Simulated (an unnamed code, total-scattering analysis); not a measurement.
## amorphous 60GeSe2-40Se (mol %): S(Q) and G(r) from molecular dynamics

The model: ab initio molecular dynamics with the unnamed code (PBE, plane waves, PAW set soft_1, Langevin thermostat, no spin, fixed volume). The average runs over 2.97 ps of 66 atoms, so shells between rare elements are rough. Mean temperature 295 K, largest m.s.d. 0.35 Å², energy drift -9 meV an atom (last third less first, no steady trend), Langevin friction 10 ps⁻¹; the first quarter of the run is discarded. Preparation: atoms packed at random with minimum distances, then 2.3 ps at 1400 K, 2.3 ps at 870 K and 2.6 ps at 460 K with a cheaper basis and a friction of 10 ps⁻¹ (mean temperature of the first stage 1449 K), too short to forget the start in full. So short a stretch relaxes bonds and nearest shells but still remembers its start. The density is set to 4.218 g/cm³. Composition: Ge 27.3, Se 72.7 atom %. Production: 126 frames 0.0236 ps apart at 300 K, fixed volume (mean pressure 0.4 GPa).

The totals are in Faber–Ziman form. Below 4 Å⁻¹ the partials are summed on the cell's own reciprocal vectors (from 0.50 Å⁻¹) and folded with a Gaussian of σ = 0.11 Å⁻¹; above it they are transforms of g(r) out to 8.6 Å, tapered over the last 40 %. The fold lowers sharp peaks, and with so few vectors their positions are good to about 0.1 Å⁻¹. X-rays take neutral-atom form factors, neutrons coherent lengths (Ge 8.185, Se 7.97 fm). G(r) = 4πrρ₀[g(r) − 1] carries the resolution of a Lorch-windowed transform up to 20 Å⁻¹. The patterns are simulated, not measured. The cell is small: beyond half the box only the part of each shell inside it is counted, and low-Q values rest on few vectors.

Q: What peaks of S(Q) and neighbour shells come out?

Density 4.218 g/cm³, ρ₀ = 0.0329 Å⁻³. Mean square displacements over the run: Ge 0.19, Se 0.35 Å² (damped by the Langevin friction of 10 ps⁻¹); the sample is rigid on the time of the run.

Maxima of S(Q), Q in Å⁻¹ (height): X-ray: 2.12 (1.10), 3.35 (1.30), 5.43 (1.14), 8.28 (1.08); neutron: 2.30 (1.09), 3.35 (1.30), 5.43 (1.14), 8.28 (1.08).

```
Q (Å⁻¹)  X-ray  neutron
   0.60   0.16     0.18
   0.80   0.24     0.25
   1.00   0.36     0.37
   1.20   0.40     0.41
   1.40   0.41     0.41
   1.60   0.57     0.56
   1.80   0.77     0.75
   2.00   1.05     1.03
   2.20   1.09     1.09
   2.40   1.07     1.08
   2.60   0.96     0.97
   2.80   0.88     0.89
   3.00   0.97     0.98
   3.20   1.22     1.22
   3.40   1.29     1.29
   3.60   1.28     1.27
   3.80   1.16     1.15
   4.00   0.90     0.90
   4.20   0.74     0.74
   4.40   0.69     0.69
   4.60   0.77     0.77
   4.80   0.91     0.91
   5.00   1.04     1.04
   5.20   1.11     1.11
   5.40   1.14     1.14
   5.60   1.13     1.13
   5.80   1.09     1.10
   6.00   1.05     1.05
   6.20   1.00     1.00
   6.40   0.97     0.97
   6.60   0.95     0.95
   6.80   0.94     0.94
   7.00   0.94     0.94
   7.20   0.94     0.94
   7.40   0.95     0.95
   7.60   0.97     0.97
   7.80   1.01     1.01
   8.00   1.05     1.06
   8.20   1.08     1.08
   8.40   1.08     1.08
   8.60   1.05     1.05
   8.80   1.02     1.02
   9.00   0.98     0.98
   9.20   0.95     0.95
   9.40   0.95     0.95
   9.60   0.96     0.96
   9.80   0.97     0.97
  10.00   0.98     0.98
  10.20   0.99     1.00
  10.40   1.01     1.01
  10.60   1.03     1.03
  10.80   1.04     1.04
  11.00   1.04     1.04
  11.20   1.03     1.03
  11.40   1.01     1.01
  11.60   1.00     1.00
  11.80   0.98     0.98
  12.00   0.97     0.97
  12.20   0.97     0.97
  12.40   0.97     0.97
  12.60   0.98     0.98
  12.80   1.00     1.00
  13.00   1.01     1.01
  13.20   1.02     1.02
  13.40   1.02     1.02
  13.60   1.02     1.02
  13.80   1.02     1.02
  14.00   1.01     1.01
```

Maxima of G(r), r in Å (Å⁻²): X-ray: 2.46 (1.49), 3.91 (0.99), 5.69 (0.18); neutron: 2.46 (1.53), 3.91 (0.96), 5.69 (0.18).

```
 pair  first peak (Å)  g there  first minimum (Å)  g there                    neighbours  X-ray weight (f = Z)  neutron weight
Se–Se            2.38      2.4               2.78     0.33                           1.0                  0.55            0.52
Ge–Se            2.44      5.7               3.12     0.47  3.5 Se per Ge, 1.3 Ge per Se                  0.39            0.40
```

Bonded neighbours (only these pairs count: cutoffs Ge–Se 3.12 Å): Ge: 2 4.1 %, 3 42 %, 4 49 %, 5 4.4 %; Se: 0 17 %, 1 39 %, 2 38 %, 3 5.7 %. For Ge–Se g doesn't fall to zero at the cutoff, so those shares hang on where it is put. Se–Ge–Se peak at 106° and Ge–Se–Ge peak at 88°. These counts come from 15 frames.

Besides Ge–Se (2.44 Å) there are bonds within one sublattice: Se–Se at 2.38 Å (1.0 Se per Se). They come from an excess of an element or from broken chemical order, which a quench of picoseconds from a random start overstates.

Measured cost of this study's runs, whether or not they are used above (unnamed code, PBE, Ge3Se8, 66 atoms, k-mesh 1×1×1), all on 1 × NVIDIA GB200 (shared by up to 3 runs) with 16 threads of Arm Neoverse V2, shared host:

| run | cutoff | wall time |
| --- | --- | --- |
| dynamics of 660 steps | 300 eV | 5.1 min |
| dynamics of 665 steps | 300 eV | 5.2 min |
| dynamics of 731 steps | 300 eV | 5.4 min |
| dynamics of 1500 steps | 420 eV | 14 min |

[Logs are printed without paths, hosts, clocks, repeated set-up lines and the standing remarks that a program may print on its own settings, such as how far it seeks lower states.]
